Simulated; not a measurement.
# Stack of 1T-CaCl2 under WGe2As4, shifted by two thirds of the diagonal in a perpendicular field, part 4 of 4

Wanted: the out-of-plane response of the stack of 1T-CaCl2 under WGe2As4, shifted by two thirds of the diagonal. A positive field points along +c.

Plane-wave DFT, PBE-D3(BJ), built-in PAW.

So far. Step 11 (Field on, atoms free, field -0.1 V/Å): The dipole is -0.120 e·Å, -0.110 e·Å from its value without field, and the gap on the mesh 0.420 eV. Step 12 (Response, atoms relaxed): The induced dipole is that of a conductor 16.71 Å thick.

**13. A changed input: crystal.symmetry = {"detect": false}**

This step: plane-wave DFT, PBE-D3(BJ), built-in PAW.

A run with a changed input: it repeats the earlier run at 0.05 V/Å with crystal.symmetry to detect: false.

File input.yaml:

```yaml
crystal:
  lattice:
    - [3.703173957, 0.0, 0.0]
    - [-1.8515869785, 3.2070427214, 0.0]
    - [0.0, 0.0, 34.4000600768]
  atoms:
    - { symbol: Cl, position: [0.6666666667, 0.3333333333, 0.2616274501] }
    - { symbol: Ca, position: [0.0, 0.0, 0.3080224595] }
    - { symbol: Cl, position: [0.3333333333, 0.6666666667, 0.3542493016] }
    - { symbol: As, position: [0.6666666667, 0.3333333333, 0.4453208328] }
    - { symbol: Ge, position: [0.0, 0.0, 0.4790257741] }
    - { symbol: As, position: [0.0, 0.0, 0.5497845828] }
    - { symbol: W, position: [0.6666666667, 0.3333333333, 0.5917722762] }
    - { symbol: As, position: [0.0, 0.0, 0.6337640487] }
    - { symbol: Ge, position: [0.0, 0.0, 0.7045619851] }
    - { symbol: As, position: [0.6666666667, 0.3333333333, 0.7383725499] }
  symmetry: { detect: false }
kpoints:
  mp_grid: { grid: [12, 12, 1] }
  band_path:
    path: [[0, 0, 0], [0.5, 0, 0], [0.33333333, 0.33333333, 0], [0, 0, 0]]
    npoints: 16
hamiltonian:
  xc: pbe
  dispersion: d3bj
scf:
  occupations: { method: fermi_dirac, width: 0.05 }
  convergence: { dr2_threshold: 1.0e-10 }
efield:
  axis: 3
  dipole_correction: true
  ramp_position: 0.97
  ramp_width: 0.06
  amplitude: 0.05
output:
  write_potential: true
  write_density: true
  volumetric_format: npy
```

The run is started by

```console
dft run input.yaml --threads 4 --pin off --max-ram 12288MiB --backend cpu --events-out ev --progress --plain --runs-dir out
```

Numbers of over 12 decimals in the logs are rounded to 6 here.

Log:

```text
[...]
Crystal: 10 atoms, lattice volume = 408.543 Å³
Basis set: ecut = 420 eV, 8011 PW (Γ)
Bands: 76, of which v1, the nominal top of the filled ones, is band 63 counted from 1 (62 counted from 0)
Symmetry: 1 space group operations
k-points: 74 of 144 (time reversal used)
[...]
SCF iter  16: F=-42384.957636 eV  HF=-42384.957636 eV  |F-HF|=4.37e-11  |Δ(HF+E_count)|=  1.16e-10  Δρ=6.47e-8  dr2=4.95e-11  ethr=1.00e-12  p=0.043 e·Å  D=1.90e-2 V/Å  ΔV_dip=-0.66 eV  dr2_dipole=3.53e-17  V_vac-E_F(+/−)=4.94/4.01 eV  ⟨swp⟩=13.1  Hψ=17917  notcnv=0
SCF 1 converged in 16 iterations: F = -42384.957636 eV  dr2 = 4.95e-11
[...]
SCF converged after 16 iterations
Free energy (F): -42384.957636 eV
[...]
Internal energy: -42384.956991 eV  (E = F + TS)
E sigma→0 (E₀):  -42384.957313 eV
Entropy (-TS):   -0.000645 eV (-0.065 meV/atom)
Fermi energy:    3.085335 eV
Dipole field:    D = 0.019043 V/Å  (p = 0.042995 e·Å, saw-weighted, corrected)
Work function:   not extracted (applied field tilts the vacuum); planar V_es + V_field profile in the machine report
[...]
--- Band table (eV; the first three rows and the last of 74) ---
  k-point 0: bands = [... 59 lower, 2.3968, 2.4719, 2.4719, 2.8599, 4.5910, 4.6450, 5.5203, 5.6138, ... 9 higher]
  k-point 1: bands = [... 59 lower, 2.0892, 2.2099, 2.2905, 2.8555, 5.0215, 5.0911, 5.5006, 5.5624, ... 9 higher]
  k-point 2: bands = [... 59 lower, 1.7938, 1.8847, 2.0094, 2.6486, 4.7736, 4.8209, 5.2708, 5.4700, ... 9 higher]
  k-point 73: bands = [... 59 lower, 0.8027, 1.0095, 1.7038, 1.8255, 3.9687, 4.1682, 4.1964, 4.3095, ... 9 higher]
```

It took 85 s on 4 threads of Intel Xeon Platinum 8375C at 2.90GHz (Ice Lake), shared host; peak memory 2.6 GiB; 5.6 min of CPU time.

This step gave:

```yaml
energy_at_zero_smearing: -42384.9573 eV
dipole_along_the_normal: 0.04299 e·Å
gap_along_the_path: 0.4062 eV
smallest_direct_gap_along_the_path: 0.5664 eV
gap_the_smaller_of_path_and_mesh: 0.4062 eV
```

Electronic bands along the path, in eV, zero at the Fermi level of the run, which the smearing sets inside the gap:

| point | band 60 | band 61 | band 62 | band 63 | band 64 | band 65 | band 66 | band 67 |
| --- | --- | --- | --- | --- | --- | --- | --- | --- |
| Γ | -0.69 | -0.61 | -0.61 | -0.23 | 1.51 | 1.56 | 2.44 | 2.53 |
| halfway | -1.70 | -1.63 | -1.37 | -0.80 | 1.30 | 1.53 | 1.82 | 1.87 |
| M | -2.28 | -2.08 | -1.38 | -1.26 | 0.88 | 1.08 | 1.11 | 1.22 |
| halfway | -2.47 | -2.07 | -1.59 | -0.81 | 0.45 | 0.84 | 1.63 | 1.78 |
| K | -2.79 | -1.99 | -1.26 | -0.37 | 0.20 | 0.56 | 1.61 | 1.79 |
| halfway | -2.13 | -1.91 | -1.36 | -0.90 | 1.32 | 1.66 | 2.00 | 2.17 |
| Γ | -0.69 | -0.61 | -0.61 | -0.23 | 1.51 | 1.56 | 2.44 | 2.53 |

```
                               quantity  this run  earlier run  difference
          dipole along the normal (e·Å)   0.04299      0.04299     -2.0e-7
                gap along the path (eV)    0.4062       0.4062           0
smallest direct gap along the path (eV)    0.5664       0.5664           0
```

Nothing in the table moves by 0.01 in its unit (for the dipole 0.5 % and 5e-5 e·Å).

**14. Varying the input**

Another changed input: it repeats the earlier run at 0.05 V/Å with basis.ecutwfc to 400 eV, scf.occupations.width from 0.05 removed and scf.occupations.method from fermi_dirac to tetrahedron.

Edit input.yaml of step 13 so:

```diff
@@ -16,3 +16,2 @@
     - { symbol: As, position: [0.6666666667, 0.3333333333, 0.7383725499] }
-  symmetry: { detect: false }
 kpoints:
@@ -26,3 +25,3 @@
 scf:
-  occupations: { method: fermi_dirac, width: 0.05 }
+  occupations: { method: tetrahedron }
   convergence: { dr2_threshold: 1.0e-10 }
@@ -38 +37,3 @@
   volumetric_format: npy
+basis:
+  ecutwfc: "400 eV"
```

Log:

```text
Warning: basis.ecutwfc = 400 eV is below the records' recommended 420 eV, and the density's cutoff is lower with it unless basis.ecutrho_ratio is high enough to keep the records' density cutoff: compare with a run at a higher cutoff
[...]
Crystal: 10 atoms, lattice volume = 408.543 Å³
Basis set: ecut = 400 eV, 7325 PW (Γ)
Bands: 76, of which v1, the nominal top of the filled ones, is band 63 counted from 1 (62 counted from 0)
Symmetry: 6 space group operations
[...]
k-points: 19 of 144 (time reversal used)
[...]
SCF iter  16: F=-42384.954938 eV  HF=-42384.954938 eV  |F-HF|=1.24e-10  |Δ(HF+E_count)|=  2.04e-10  Δρ=9.31e-8  dr2=2.82e-11  ethr=1.00e-12  p=0.043 e·Å  D=1.90e-2 V/Å  ΔV_dip=-0.66 eV  dr2_dipole=4.51e-13  V_vac-E_F(+/−)=5.16/4.23 eV  ⟨swp⟩=12.8  Hψ=4671  notcnv=0
SCF 1 converged in 16 iterations: F = -42384.954938 eV  dr2 = 2.82e-11
[...]
SCF converged after 16 iterations
Stability not checked: this state was not tested for a lower state beside it, because cold or Methfessel-Paxton smearing, or corrected tetrahedra, fill the levels in a way that the test cannot read (fill_not_monotonic; see scf.lower_state_search)
Free energy (F): -42384.954938 eV
[...]
Internal energy: -42384.954938 eV  (E = F + TS)
E sigma→0 (E₀):  -42384.954938 eV
Fermi energy:    2.859655 eV
Dipole field:    D = 0.019046 V/Å  (p = 0.043002 e·Å, saw-weighted, corrected)
Work function:   not extracted (applied field tilts the vacuum); planar V_es + V_field profile in the machine report
[...]
--- Band table (eV; the first three rows and the last of 19) ---
  k-point 0: bands = [... 59 lower, 2.3968, 2.4718, 2.4718, 2.8597, 4.5909, 4.6448, 5.5206, 5.6135, ... 9 higher]
  k-point 1: bands = [... 59 lower, 2.0890, 2.2099, 2.2904, 2.8552, 5.0214, 5.0909, 5.5006, 5.5624, ... 9 higher]
  k-point 2: bands = [... 59 lower, 1.7937, 1.8846, 2.0092, 2.6482, 4.7734, 4.8206, 5.2709, 5.4698, ... 9 higher]
  k-point 18: bands = [... 59 lower, 0.2982, 1.0959, 1.8272, 2.7147, 3.2811, 3.6484, 4.6955, 4.8716, ... 9 higher]
```

Wall time 27 s (4 threads); peak memory 1.4 GiB; 1.8 min of CPU time.

Numbers from this step:

- gap on the k-mesh: 0.4215 eV
- dipole along the normal: 0.04300 e·Å
- gap along the path: 0.4058 eV
- gap, the smaller of path and mesh: 0.4058 eV

Electronic bands along the path, in eV, zero at the Fermi level:

```
  point  band 60  band 61  band 62  band 63  band 64  band 65  band 66  band 67
      Γ    -0.46    -0.39    -0.39     0.00     1.73     1.79     2.66     2.75
halfway    -1.47    -1.40    -1.14    -0.58     1.53     1.75     2.05     2.10
      M    -2.06    -1.85    -1.16    -1.03     1.11     1.31     1.34     1.45
halfway    -2.25    -1.84    -1.37    -0.59     0.68     1.06     1.86     2.01
      K    -2.56    -1.76    -1.03    -0.14     0.42     0.79     1.84     2.01
halfway    -1.90    -1.68    -1.14    -0.67     1.55     1.89     2.23     2.39
      Γ    -0.46    -0.39    -0.39     0.00     1.73     1.79     2.66     2.75
```

| quantity | this run | earlier run | difference |
| --- | --- | --- | --- |
| dipole along the normal (e·Å) | 0.04300 | 0.04299 | 6.8e-6 |
| gap along the path (eV) | 0.4058 | 0.4062 | -4.1e-4 |
| smallest direct gap along the path (eV) | 0.5664 | 0.5664 | 8.2e-5 |

Nothing in the table moves by 0.01 in its unit (for the dipole 0.5 % and 5e-5 e·Å).

**15. Summary of results**

| Item | Value |
| --- | --- |
| gap without field | 0.406 eV |
| ionisation energy, upper face | 4.83 eV |
| electron affinity, upper face | 4.43 eV |
| step between the vacuum levels | 0.155 eV |
| equivalent conductor thickness, atoms held | 16.2 Å |
| equivalent conductor thickness, atoms relaxed | 16.7 Å |

What this shows: The induced dipole equals that of a perfect conductor 16.20 Å thick, while the outer atoms lie 16.40 Å apart; an out-of-plane ε follows only once a thickness t is chosen, by 1 − 1/ε = 16.20 Å / t. The two faces differ: the vacuum level above lies 0.15 eV higher than the one below. The gap stays within 0.01 eV of 0.41 eV over the fields run, up to 0.3 V/Å in size. Letting the atoms follow the field adds 0.50 Å to the equivalent conductor thickness: the ionic part of the response. Semilocal functionals give gaps that are too small, and excitons are not included. Spin-orbit coupling is left out, which matters for the bands of elements this heavy. The outer anions sit over the metal atoms, one of several polytypes of such layers and not the lowest for every compound.

[Logs are printed without paths, hosts, clocks, repeated set-up lines and the standing remarks that a program may print on its own settings, such as how far it seeks lower states.]

[Hosts, paths, dates, database ids (printed as entryN), source tags and the programs' standing remarks are cut or masked in the printed files.]

[Maps of the electrostatic potential energy from the program leave out the sawtooth potential of an applied field or a dipole correction, so their vacuum need not be flat; planar profiles and work functions include it.]
